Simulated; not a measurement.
## SbAs (model cell, started as wurtzite), mode at q = (0, -0.5, 0) of 23.7i cm⁻¹, pattern of space group no. 33: energy from the parent against largest atomic shift, fitted and tested on a withheld row

System: SbAs (model cell, started as wurtzite), mode at q = (0, -0.5, 0) of 23.7i cm⁻¹, pattern of space group no. 33, 4 Sb and 4 As in the cell. Cell as run: a = 4.864, b = 6.010, c = 8.425 Å, angles 90.0, 90.0, 90.0°, 8 atoms. From the study “What SbAs (model cell, started as wurtzite) distorts into”.

Method: DFT PBEsol, scalar-relativistic, plane waves, PAW. Settings shared by all rows: cutoff 420 eV, Methfessel-Paxton occupations, smearing width 0.2 eV. Each path keeps the symmetry of its pattern, so a lower phase may lie along a pattern not tried. Spin-orbit coupling is left out, which can matter for the heavy elements here. The starting cell was built on a prototype and not taken from a measurement, so the phase need not exist.

Results; the value marked ? is withheld:

```csv
largest atomic shift (Å),energy from the parent (meV/atom)
0,0.00
0.04,?
0.08,-0.50
0.14,-1.35
0.22,-2.58
0.32,-3.37
0.45,-1.30
0.6,7.88
```

What energy from the parent should the row at largest atomic shift = 0.04 Å hold? Fit a suitable law to the other rows.

**Law.** Measured from the parent, where it is zero, the energy is expanded in even powers of the amplitude, as for a mode whose two signs are alike. In symbols, E = c2 u² + c4 u⁴ + c6 u⁶, with energy from the parent in meV/atom.

**Fit.** Least squares on 6 rows gives c2 = -70.4122, c4 = 394.863 and c6 = -384.738.

```csv
largest atomic shift (Å),computed,fit,computed − fit
0.08,-0.50,-0.435,-0.065
0.14,-1.35,-1.231,-0.119
0.22,-2.58,-2.527,-0.053
0.32,-3.37,-3.483,0.113
0.45,-1.30,-1.261,-0.039
0.6,7.88,7.876,0.004
```

The quadratic term is negative, so the parent is unstable along this mode; the fit's minimum lies at u = 0.325 Å, 3.49 meV/atom down.

**Prediction.** At largest atomic shift = 0.04 Å the law predicts -0.112 meV/atom. The computed value is -0.13 meV/atom, 0.018 below the prediction. The row lies between zero, where the law vanishes, and the first fitted row, so this is an interpolation. The miss is smaller than the rms residual of the fit, 0.077.

Wall times in the study that this comes from, which may hold more runs than are used here (PBEsol, SbAs, cutoff 420 eV), all on 4 threads of Arm Neoverse V1, shared host:

| run | atoms | k-mesh | q-mesh | runs | wall time |
| --- | --- | --- | --- | --- | --- |
| SCF | 4 | 6×6×4 | – | 1 | 3.3 s |
| cell relaxation | 4 | 12×12×6 | – | 2 | 36 s to 2.6 min each |
| DFPT phonons | 4 | 12×12×6 | – | 1 | 2.9 min |
| DFPT phonons | 4 | 12×12×6 | 2×2×2 | 1 | 18 min |
| SCF | 8 | 8×6×4 | – | 8 | 26 to 30 s each |

[Logs are printed without paths, hosts, clocks, repeated set-up lines and the standing remarks that a program may print on its own settings, such as how far it seeks lower states.]

[Hosts, paths, dates, database ids (printed as entryN), source tags and the programs' standing remarks are cut or masked in the printed files.]
